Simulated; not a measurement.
## Lattice dynamics of (SiC)1(AlN)3 [001] superlattice, started as zinc blende

The cell of (SiC)1(AlN)3 [001] superlattice, started as zinc blende is at rest. What are its phonons?

Main program and level: unnamed code; DFT PBEsol, scalar-relativistic, plane waves, PAW.

The structure was built from a prototype and need not be the compound's stable phase.

### Step 1. Starting point

Symmetry: Pmm2, No. 25, orthorhombic system. The conventional cell has a = 3.094 Å, b = 3.098 Å, c = 8.743 Å, α = 90.00°, β = 90.00°, γ = 90.00°. Nearest to Al lie 2 N at 1.92 Å and 2 C at 1.97 Å. Nearest to Al lie 4 N at 1.88 to 1.91 Å. Al has 4 N at 1.88 to 1.91 Å nearest. Nearest to C lie 2 Si at 1.82 Å and 2 Al at 1.97 Å. N has 4 Al at 1.88 to 1.92 Å nearest. N has 4 Al at 1.88 to 1.91 Å nearest. Farther neighbours and most contacts between anions are not listed.

### Step 2. Modes at Γ

The cell comes from relaxations at this level that are not shown. The zone centre is the only wavevector solved here; it holds the modes that light can see, as far as symmetry allows. The response to a homogeneous field gives the Born charges and the dielectric tensor, and its change with displacement the Raman tensors.

The input, input.yaml:

```yaml
crystal:
  lattice:
    - [2.1878402428, 2.1878402428, 0.0]
    - [-2.1908984258, 2.1908984258, 0.0]
    - [0.0, 0.0, 8.7431859878]
  atoms:
    - { symbol: Al, position: [0.5, 0.5, 0.2492765107] }
    - { symbol: Al, position: [0.0, 0.0, 0.5004884983] }
    - { symbol: Al, position: [0.5, 0.5, 0.7504414905] }
    - { symbol: C, position: [0.5, 1.0, 0.1108255302] }
    - { symbol: "N", position: [0.0, 0.5, 0.3793790776] }
    - { symbol: "N", position: [0.5, 1.0, 0.6295102376] }
    - { symbol: "N", position: [0.0, 0.5, 0.8782320307] }
    - { symbol: Si, position: [0.0, 0.0, 0.0018466244] }
kpoints:
  mp_grid: { grid: [8, 8, 4] }
hamiltonian:
  xc: pbesol
scf:
  occupations: { method: fixed }
output:
  eigenvalues: true
phonons:
  method: dfpt
  dielectric: true
  rigid_motions: translations
  raman: true
```

Run with:

```bash
$ dft run input.yaml --threads 8 --pin off --max-ram 14336MiB --backend cpu --events-out ev --progress --plain --runs-dir out
```

Numbers of over 12 decimals in the logs are rounded to 6 here.

The log of the run:

```text
Engine: dft, aarch64-unknown-linux-gnu
Pseudopotentials: kind: paw
Pseudopotential: Al, paw, valence charge 3, recommended cutoff 420 eV (normal), Al.paw
Pseudopotential: C, paw, valence charge 4, recommended cutoff 420 eV (normal), C.paw
Pseudopotential: N, paw, valence charge 5, recommended cutoff 420 eV (normal), N.paw
Pseudopotential: Si, paw, valence charge 4, recommended cutoff 420 eV (normal), Si.paw
Functional definition: PBEsol
  exchange = pbesol_x
  correlation = pbesol_c
Crystal: 8 atoms, lattice volume = 83.818 Å³
Basis set: ecut = 420 eV, 1653 PW (Γ), exchange–correlation on 48×48×120 points (8 copies of the dense FFT grid, shifted against one another)
Bands: 24, of which v1, the nominal top of the filled ones, is band 16 counted from 1 (15 counted from 0)
Symmetry: 4 space group operations
k-points: 132 of 256 (irreducible under 1 space group operation, time reversal used)
Non-local potential: Al, projectors of the file, l = 0: 2, l = 1: 2, l = 2: 1
Non-local potential: C, projectors of the file, l = 0: 2, l = 1: 2, l = 2: 1
Non-local potential: N, projectors of the file, l = 0: 2, l = 1: 2, l = 2: 1
Non-local potential: Si, projectors of the file, l = 0: 2, l = 1: 2, l = 2: 2
PAW form: soft (Blöchl's): semilocal exchange-correlation on the pseudo side does not see the compensation charge
PAW frozen core: Al, regenerated for the run's functional, and the local potential with it (the file was generated under x = pbe(κ = 0.804, μ = 0.219515), c = pbe(β = 0.066725))
PAW frozen core: C, regenerated for the run's functional, and the local potential with it (the file was generated under x = pbe(κ = 0.804, μ = 0.219515), c = pbe(β = 0.066725))
PAW frozen core: N, regenerated for the run's functional, and the local potential with it (the file was generated under x = pbe(κ = 0.804, μ = 0.219515), c = pbe(β = 0.066725))
PAW frozen core: Si, regenerated for the run's functional, and the local potential with it (the file was generated under x = pbe(κ = 0.804, μ = 0.219515), c = pbe(β = 0.066725))
PAW one-centre angular grid: Al, 110 points (default); XC on 64 Gauss nodes
PAW one-centre angular grid: C, 110 points (default); XC on 64 Gauss nodes
PAW one-centre angular grid: N, 110 points (default); XC on 64 Gauss nodes
PAW one-centre angular grid: Si, 110 points (default); XC on 64 Gauss nodes
Initial density: superposition of atomic densities (neutral atoms: chi_scale 0, normalization atom), corrected by the library's trained network
Initial wavefunctions: pseudopotential atomic-orbital guess
Functional: x = pbesol(κ = 0.804, μ = 0.123457), c = pbesol(β = 0.046)
SCF iter   1: F=—  HF=-3585.738865 eV  |F-HF|=—  |Δ(HF+E_count)|=         —  Δρ=9.61e-3  dr2=1.01e-1  ethr=1.77e-3  ⟨swp⟩=4.3  Hψ=14179  notcnv=0  defer=721
preconditioner: auto → Resta (q_TF=auto, 2.324 Å⁻¹)  ε∞=4.3  [insulator: Δε(μ)=0.775 eV  Ē_g=12.636 eV  n_scr=18 (ndim 8)  ℏωp=22.9 eV  f_vac=0.000  ε∞_Penn≈4.3]
SCF iter   2: F=—  HF=-3585.712325 eV  |F-HF|=—  |Δ(HF+E_count)|=   2.65e-2  Δρ=2.34e-3  dr2=5.35e-3  ethr=3.15e-4  ⟨swp⟩=2.7  Hψ=6088  notcnv=0  defer=788
SCF iter   3: F=—  HF=-3585.711194 eV  |F-HF|=—  |Δ(HF+E_count)|=   1.13e-3  Δρ=1.13e-3  dr2=1.41e-3  ethr=1.67e-5  ⟨swp⟩=2.9  Hψ=4505  notcnv=0  defer=792
SCF iter   4: F=—  HF=-3585.710858 eV  |F-HF|=—  |Δ(HF+E_count)|=   3.36e-4  Δρ=2.78e-4  dr2=6.65e-5  ethr=4.39e-6  ⟨swp⟩=2.7  Hψ=4423  notcnv=0  defer=792
SCF iter   5: F=—  HF=-3585.710850 eV  |F-HF|=—  |Δ(HF+E_count)|=   8.42e-6  Δρ=8.96e-5  dr2=5.93e-6  ethr=2.08e-7  ⟨swp⟩=2.1  Hψ=4436  notcnv=0  defer=572
SCF iter   6: F=—  HF=-3585.710849 eV  |F-HF|=—  |Δ(HF+E_count)|=   1.16e-6  Δρ=4.22e-5  dr2=1.36e-6  ethr=1.85e-8  ⟨swp⟩=2.0  Hψ=4782  notcnv=0  defer=455
SCF iter   7: F=—  HF=-3585.710849 eV  |F-HF|=—  |Δ(HF+E_count)|=   4.01e-7  Δρ=8.19e-6  dr2=3.54e-8  ethr=4.26e-9  ⟨swp⟩=2.2  Hψ=4664  notcnv=0  defer=437
SCF iter   8: F=—  HF=-3585.710849 eV  |F-HF|=—  |Δ(HF+E_count)|=   8.50e-9  Δρ=1.28e-6  dr2=1.46e-9  ethr=1.11e-10  ⟨swp⟩=2.6  Hψ=4829  notcnv=0  defer=437
SCF iter   9: F=—  HF=-3585.710849 eV  |F-HF|=—  |Δ(HF+E_count)|=  1.64e-11  Δρ=6.51e-7  dr2=3.70e-10  ethr=4.55e-12  ⟨swp⟩=2.0  Hψ=4556  notcnv=0  defer=437
SCF iter  10: F=-3585.710849 eV  HF=-3585.710849 eV  |F-HF|=1.41e-11  |Δ(HF+E_count)|=  7.09e-11  Δρ=1.89e-7  dr2=2.79e-11  ethr=1.00e-12  ⟨swp⟩=13.8  Hψ=21539  notcnv=0
SCF 1 converged in 10 iterations: F = -3585.710849 eV  dr2 = 2.79e-11
  greatest PAW one-centre occupation: 0.786 electrons in one spin orbital (limit 2), on the N atom at site 5 (counted from 0), in its partial waves of l = 0
DFPT response loops at Γ: preconditioner auto → Resta (q_TF=auto, 2.324 Å⁻¹)  ε∞=9.0 (no band partly filled); β = 1.00, the filter's whole step (`scf.mixing.beta` (0.50) is not read by the response loops at its default; to damp them type it under 1.00, their step now; it binds the ground state too); Broyden in place of MSR1
── the response to a field inside a basis, on 12×12×4 k-points: an SCF that follows is theirs, and a resumed run solves both again ──
Bands: 17, of which v1, the nominal top of the filled ones, is band 16 counted from 1 (15 counted from 0)
k-points: 72 of 576 (time reversal used)
Initial density: handed on by an earlier stage of this run
Initial wavefunctions: pseudopotential atomic-orbital guess (no wavefunctions were taken with the density)
Eigensolver: Dense (72 Hₖ)
SCF iter   1: F=—  HF=-3585.702230 eV  |F-HF|=—  |Δ(HF+E_count)|=         —  Δρ=2.89e-4  dr2=1.31e-5  ethr=1.00e-1
preconditioner: auto → Resta (q_TF=auto, 2.324 Å⁻¹)  ε∞=6.3  [insulator: Δε(μ)=1.071 eV  Ē_g=9.980 eV  n_scr=18 (ndim 8)  ℏωp=22.9 eV  f_vac=0.000  ε∞_Penn≈6.3]
SCF iter   2: F=—  HF=-3585.702235 eV  |F-HF|=—  |Δ(HF+E_count)|=   5.15e-6  Δρ=1.43e-4  dr2=3.19e-6  ethr=4.08e-8
SCF iter   3: F=—  HF=-3585.702237 eV  |F-HF|=—  |Δ(HF+E_count)|=   2.41e-6  Δρ=3.28e-5  dr2=2.57e-7  ethr=9.96e-9
SCF iter   4: F=—  HF=-3585.702237 eV  |F-HF|=—  |Δ(HF+E_count)|=   7.32e-8  Δρ=3.02e-6  dr2=5.07e-9  ethr=8.03e-10
SCF iter   5: F=—  HF=-3585.702237 eV  |F-HF|=—  |Δ(HF+E_count)|=   1.52e-9  Δρ=1.39e-6  dr2=1.38e-9  ethr=1.58e-11
SCF iter   6: F=-3585.702237 eV  HF=-3585.702237 eV  |F-HF|=2.23e-11  |Δ(HF+E_count)|=  5.18e-11  Δρ=2.95e-7  dr2=6.82e-11  ethr=4.30e-12
SCF 1 converged in 6 iterations: F = -3585.702237 eV  dr2 = 6.82e-11
  greatest PAW one-centre occupation: 0.785 electrons in one spin orbital (limit 2), on the N atom at site 5 (counted from 0), in its partial waves of l = 0
[...]
k-point 131: bands = [... 12 lower, 4.6062, 4.9696, 5.5810, 5.8213, 10.9782, 11.3975, 11.6102, 12.0746, ... 4 higher]
--- Phonons (Γ-DFPT): 16 representative perturbations + reference, on 132 of 256 k-points (Σ response iterations 48) ---
  k mesh reduced under 1 symmetry operation, with k and −k counted as one. Each operation leaves every solved perturbation unchanged. A smaller set is not considered because the run solves the response to a homogeneous field
  ASR residual: 2.244e-4 → 0.000e0 eV/Å²; symmetrization residual: 1.894e-6 eV/Å²
  ASR residual per site (eV/Å²): 1.10e-5 2.96e-5 3.51e-5 1.45e-5 6.71e-5 1.99e-4 2.24e-4 1.81e-5
  Γ frequencies (cm⁻¹): 0.00 0.00 0.00 229.17 229.61 254.46 256.97 330.96 331.83 343.31 357.11 519.37 578.05 600.98 610.60 659.37 668.28 687.06 696.19 701.98 721.34 820.70 877.01 888.05
  ε∞ (high-frequency dielectric tensor):
        5.342639     0.071286     0.000000
        0.071286     5.342639     0.000000
        0.000000     0.000000     5.269145
  ε⁰ (static dielectric tensor: ions relaxed, cell fixed):
        9.985934    -0.471900     0.000000
       -0.471900     9.985934    -0.000000
        0.000000    -0.000000     9.373624
  ε⁰ − ε∞ (ionic part):
        4.643296    -0.543186     0.000000
       -0.543186     4.643296    -0.000000
        0.000000    -0.000000     4.104480
  softest optical mode at Γ: 229.17 cm⁻¹; the repairs (sum rule, projections) moved no ω² at Γ by more than (2.32 cm⁻¹)²
  Born effective charges Z* (e; rows j = field, columns β = displacement):
    site 0:
         2.39566   -0.01285    0.00000
        -0.01285    2.39566    0.00000
         0.00000   -0.00000    2.43564
    site 1:
         2.55070    0.00666    0.00000
         0.00666    2.55070    0.00000
         0.00000    0.00000    2.84263
    site 2:
         2.52502   -0.03371    0.00000
        -0.03371    2.52502   -0.00000
         0.00000    0.00000    2.98641
    site 3:
        -2.84309   -0.27930   -0.00000
        -0.27930   -2.84309   -0.00000
        -0.00000   -0.00000   -2.24427
    site 4:
        -2.58175   -0.01349   -0.00000
        -0.01349   -2.58175   -0.00000
        -0.00000   -0.00000   -2.78896
    site 5:
        -2.58009   -0.02260   -0.00000
        -0.02260   -2.58009    0.00000
        -0.00000   -0.00000   -2.89175
    site 6:
        -2.73445    0.25299   -0.00000
         0.25299   -2.73445    0.00000
        -0.00000    0.00000   -2.55637
    site 7:
         3.26800    0.10231    0.00000
         0.10231    3.26800    0.00000
         0.00000    0.00000    2.21667
  Z* charge neutrality: 3.748e-3 e pre-enforcement
  solved inside a basis spanned on kpoints, on 12×12×4 k-points: ε∞ is read to err by 2.6e-2, Z* by 1.7e-2 e (field_mesh: kpoints solves on kpoints); Z* is corrected for what the basis lacks
  Raman tensors (in the event stream and the table raman_tensors.tsv): an entry may err by 2.0e0 Å², one of the second-order susceptibility by 1.5e0 pm/V (basis, points and sum rule); their sum over the sites missed zero by 1.912e-4 Å² ahead of its enforcement
  optical modes at Γ without the LO–TO term, one row a degenerate level:
      ω (cm⁻¹)  modes    IR ((D/Å)²/amu)  static Raman (Å⁴/amu)  depolarisation
        229.17      1             0.0002                 1.3850           0.750
        229.61      1             0.4350                 2.1157           0.750
        254.46      1             0.0092                 0.5878           0.750
        256.97      1             0.0066                 0.0101           0.750
        330.96      1             0.4650                 0.0000               —
        331.83      1             0.0381                 1.5508           0.750
        343.31      1             0.0123                 1.0015           0.182
        357.11      1             0.0328                 4.5968           0.029
        519.37      1            25.8893                14.7557           0.750
        578.05      1             3.8012                17.7120           0.159
        600.98      1            27.9955                17.2679           0.750
        610.60      1             5.0022                 1.3729           0.750
        659.37      1            59.0387                11.9824           0.709
        668.28      1            15.4266                 3.3155           0.750
        687.06      1             2.2203                 7.9158           0.750
        696.19      1            20.7630                13.2308           0.750
        701.98      1            23.5082                 6.7726           0.750
        721.34      1             5.8703                 8.4170           0.145
        820.70      1             0.0175                36.4484           0.083
        877.01      1             1.8944                45.9008           0.119
        888.05      1            27.7328                 2.0959           0.750
  optical modes at Γ + LO–TO along q̂ = [1.0000, 0.0000, 0.0000]:
      ω (cm⁻¹)  modes    IR ((D/Å)²/amu)  static Raman (Å⁴/amu)  depolarisation
        229.17      1             0.0003                 1.3853           0.750
        230.73      1             0.2462                 1.7045           0.750
        254.48      1             0.0061                 0.5861           0.750
        256.99      1             0.0039                 0.0078           0.750
        331.58      1             0.2269                 0.5321           0.750
        332.05      1             0.0504                 1.0366           0.750
        343.31      1             0.0123                 1.0015           0.182
        357.11      1             0.0328                 4.5968           0.029
        538.78      1            20.5665                 9.6149           0.750
        578.05      1             3.8012                17.7120           0.159
        608.71      1             0.2577                 1.1669           0.750
        628.05      1            11.9165                12.1134           0.750
        659.37      1            59.0387                11.9824           0.709
        675.72      1            24.5601                11.2633           0.750
        687.72      1             0.2659                 2.5067           0.750
        699.01      1             0.1114                 0.9058           0.750
        721.34      1             5.8703                 8.4170           0.145
        795.80      1            34.9060                23.3683           0.750
        820.70      1             0.0175                36.4484           0.083
        877.01      1             1.8944                45.9008           0.119
[...]
optical modes at Γ + LO–TO along q̂ = [0.0000, 1.0000, 0.0000]:
      ω (cm⁻¹)  modes    IR ((D/Å)²/amu)  static Raman (Å⁴/amu)  depolarisation
[...]
optical modes at Γ + LO–TO along q̂ = [0.0000, 0.0000, 1.0000]:
      ω (cm⁻¹)  modes    IR ((D/Å)²/amu)  static Raman (Å⁴/amu)  depolarisation
[...]
330.96      1             0.4650                 0.0000               —
[...]
581.87      1             0.2145                15.8347           0.142
        600.98      1            27.9955                17.2679           0.750
        610.60      1             5.0022                 1.3729           0.750
        668.28      1            15.4266                 3.3155           0.750
        687.06      1             2.2203                 7.9158           0.750
        696.19      1            20.7630                13.2308           0.750
        701.98      1            23.5082                 6.7726           0.750
        714.39      1             0.6174                 6.1850           0.012
        820.54      1             0.1511                38.6407           0.094
        848.90      1            25.1161                13.2017           0.215
        888.05      1            27.7328                 2.0959           0.750
        911.18      1            44.5579                74.3996           0.296
[key lines of the parts left out:]
SCF converged after 10 iterations
Free energy (F): -3585.710849 eV
Fermi energy:    9.156695 eV
```

Elapsed: 2.8 min, on 8 threads of Arm Neoverse V2, shared host; peak memory 2.5 GiB.

In the SCF lines HF is the Harris–Foulkes energy and dr2 the Hartree energy of the density residual, in eV; the loop may stop once dr2 is under the threshold and the program's other checks hold. Hψ counts applications of the Hamiltonian.

This step gave:

```
gap on the k-mesh                                       : 0.7413 eV
volume per atom                                         : 10.48 Å³
sum-rule residual before enforcement                    : 2.24e-4 eV/Å²
miss of the charge sum rule                             : 0.003748 e
estimated error of the dielectric tensor                : 0.02620
estimated error of the Born charges                     : 0.01677 e
point group                                             : mm2
highest optical mode at the zone centre (no LO-TO term) : 888.0 cm⁻¹
lowest optical zone-centre mode                         : 229.2 cm⁻¹
mean high-frequency dielectric constant                 : 5.318
largest Born charge (third of the trace)                : 2.918 e
mean static dielectric constant                         : 9.782
top of the zone-centre spectrum with the field          : 967.8 cm⁻¹
```

Without the LO-TO term. Patterns of degenerate modes are one choice out of their space. Modes at Γ, with each element's share of the kinetic energy:

| mode | frequency (cm⁻¹) | symmetry | Al % | C % | N % | Si % |
| --- | --- | --- | --- | --- | --- | --- |
| 1 | 0.0 | acoustic | 50 | 7 | 26 | 17 |
| 2 | 0.0 | acoustic | 50 | 7 | 26 | 17 |
| 3 | 0.0 | acoustic | 50 | 7 | 26 | 17 |
| 4 | 229.2 | B1 | 48 | 7 | 21 | 25 |
| 5 | 229.6 | B2 | 41 | 5 | 17 | 36 |
| 6 | 254.5 | B1 | 69 | 4 | 19 | 7 |
| 7 | 257.0 | B2 | 67 | 4 | 22 | 7 |
| 8 | 331.0 | B2 | 61 | 6 | 9 | 23 |
| 9 | 331.8 | B1 | 59 | 8 | 10 | 23 |
| 10 | 343.3 | A1 | 46 | 12 | 16 | 26 |
| 11 | 357.1 | A1 | 61 | 0 | 32 | 8 |
| 12 | 519.4 | B2 | 3 | 0 | 81 | 15 |
| 13 | 578.0 | A1 | 79 | 1 | 2 | 18 |
| 14 | 601.0 | B1 | 29 | 0 | 71 | 0 |
| 15 | 610.6 | B1 | 23 | 0 | 77 | 0 |
| 16 | 659.4 | A1 | 23 | 1 | 66 | 10 |
| 17 | 668.3 | B1 | 22 | 1 | 76 | 1 |
| 18 | 687.1 | B2 | 25 | 19 | 55 | 0 |
| 19 | 696.2 | B2 | 28 | 0 | 72 | 0 |
| 20 | 702.0 | B2 | 24 | 57 | 18 | 0 |
| 21 | 721.3 | A1 | 6 | 16 | 78 | 0 |
| 22 | 820.7 | A1 | 26 | 1 | 67 | 5 |
| 23 | 877.0 | A1 | 10 | 61 | 13 | 16 |
| 24 | 888.0 | B1 | 0 | 73 | 0 | 26 |

Displacements in mode 4 (229.2 cm⁻¹), the largest set to 1:
```
Al1 -0.79 -0.79  0.00
Al2 -0.96 -0.96  0.00
Al3  0.69  0.69  0.00
C4   0.82  0.82  0.00
N5  -0.82 -0.82  0.00
N6  -0.62 -0.62  0.00
N7   0.78  0.78  0.00
Si8  1.00  1.00  0.00
```

Displacements in mode 16 (659.4 cm⁻¹), the largest set to 1:
```
Al1  0.00  0.00 -0.15
Al2  0.00  0.00 -0.52
Al3  0.00  0.00 -0.26
C4   0.00  0.00  0.22
N5   0.00  0.00  1.00
N6   0.00  0.00  0.51
N7   0.00  0.00  0.85
Si8  0.00  0.00 -0.38
```

Optical modes at the zone centre, without and with the macroscopic field of the longitudinal modes; each column is sorted by frequency, so a row need not hold one and the same mode. Modes with and without the field, by row:

| rank among optical modes | no field (cm⁻¹) | q along (1, 0, 0) (cm⁻¹) | q along (0, 0, 1) (cm⁻¹) |
| --- | --- | --- | --- |
| 1 | 229.2 | 229.2 | 229.2 |
| 2 | 229.6 | 230.7 | 229.6 |
| 3 | 254.5 | 254.5 | 254.5 |
| 4 | 257 | 257 | 257 |
| 5 | 331 | 331.6 | 331 |
| 6 | 331.8 | 332.1 | 331.8 |
| 7 | 343.3 | 343.3 | 343.4 |
| 8 | 357.1 | 357.1 | 357.2 |
| 9 | 519.4 | 538.8 | 519.4 |
| 10 | 578 | 578 | 581.9 |
| 11 | 601 | 608.7 | 601 |
| 12 | 610.6 | 628 | 610.6 |
| 13 | 659.4 | 659.4 | 668.3 |
| 14 | 668.3 | 675.7 | 687.1 |
| 15 | 687.1 | 687.7 | 696.2 |
| 16 | 696.2 | 699 | 702 |
| 17 | 702 | 721.3 | 714.4 |
| 18 | 721.3 | 795.8 | 820.5 |
| 19 | 820.7 | 820.7 | 848.9 |
| 20 | 877 | 877 | 888 |
| 21 | 888 | 967.8 | 911.2 |

Born charge (rows field, columns displacement) (e), principal values of the symmetric part by kind of site:

| atom | atoms with these values | low | middle | high | mean |
| --- | --- | --- | --- | --- | --- |
| Al1 | 1 | 2.38 | 2.41 | 2.44 | 2.41 |
| Al2 | 1 | 2.54 | 2.56 | 2.84 | 2.65 |
| Al3 | 1 | 2.49 | 2.56 | 2.99 | 2.68 |
| C4 | 1 | -3.12 | -2.56 | -2.24 | -2.64 |
| N5 | 1 | -2.79 | -2.60 | -2.57 | -2.65 |
| N6 | 1 | -2.89 | -2.60 | -2.56 | -2.68 |
| N7 | 1 | -2.99 | -2.56 | -2.48 | -2.68 |
| Si8 | 1 | 2.22 | 3.17 | 3.37 | 2.92 |

In full for N5:

```
-2.58 -0.01  0.00
-0.01 -2.58  0.00
 0.00  0.00 -2.79
```

High-frequency dielectric tensor:

```
5.34 0.07 0.00
0.07 5.34 0.00
0.00 0.00 5.27
```

Static dielectric tensor (ions relaxed, fixed cell):

```
 9.99 -0.47  0.00
-0.47  9.99  0.00
 0.00  0.00  9.37
```

Transverse modes. Lines of the infrared spectrum (strongest = 100):

| position (cm⁻¹) | relative intensity |
| --- | --- |
| 229 | 0.0 |
| 230 | 0.7 |
| 254 | 0.0 |
| 257 | 0.0 |
| 331 | 0.8 |
| 332 | 0.1 |
| 343 | 0.0 |
| 357 | 0.1 |
| 519 | 44 |
| 578 | 6.4 |
| 601 | 47 |
| 611 | 8.5 |
| 659 | 100 |
| 668 | 26 |
| 687 | 3.8 |
| 696 | 35 |
| 702 | 40 |
| 721 | 10 |
| 821 | 0.0 |
| 877 | 3.2 |
| 888 | 47 |

Activity x (w_L - w)^4 (n + 1)/w, 532 nm, 300 K; the tensors are static ones, while 532 nm light lies above the computed direct gap, where resonance would change the heights; modes without the macroscopic field alone. Raman lines, with heights relative to the strongest:

| position (cm⁻¹) | relative intensity |
| --- | --- |
| 229 | 20 |
| 230 | 30 |
| 254 | 7.1 |
| 257 | 0.1 |
| 331 | 0.0 |
| 332 | 12 |
| 343 | 7.7 |
| 357 | 33 |
| 519 | 63 |
| 578 | 66 |
| 601 | 61 |
| 611 | 4.7 |
| 659 | 37 |
| 668 | 10 |
| 687 | 23 |
| 696 | 39 |
| 702 | 20 |
| 721 | 23 |
| 821 | 86 |
| 877 | 100 |
| 888 | 4.5 |

(Part 1 of 2 ends here.)

[Logs are printed without paths, hosts, clocks, repeated set-up lines and the standing remarks that a program may print on its own settings, such as how far it seeks lower states.]

[Hosts, paths, dates, database ids (printed as entryN), source tags and the programs' standing remarks are cut or masked in the printed files.]
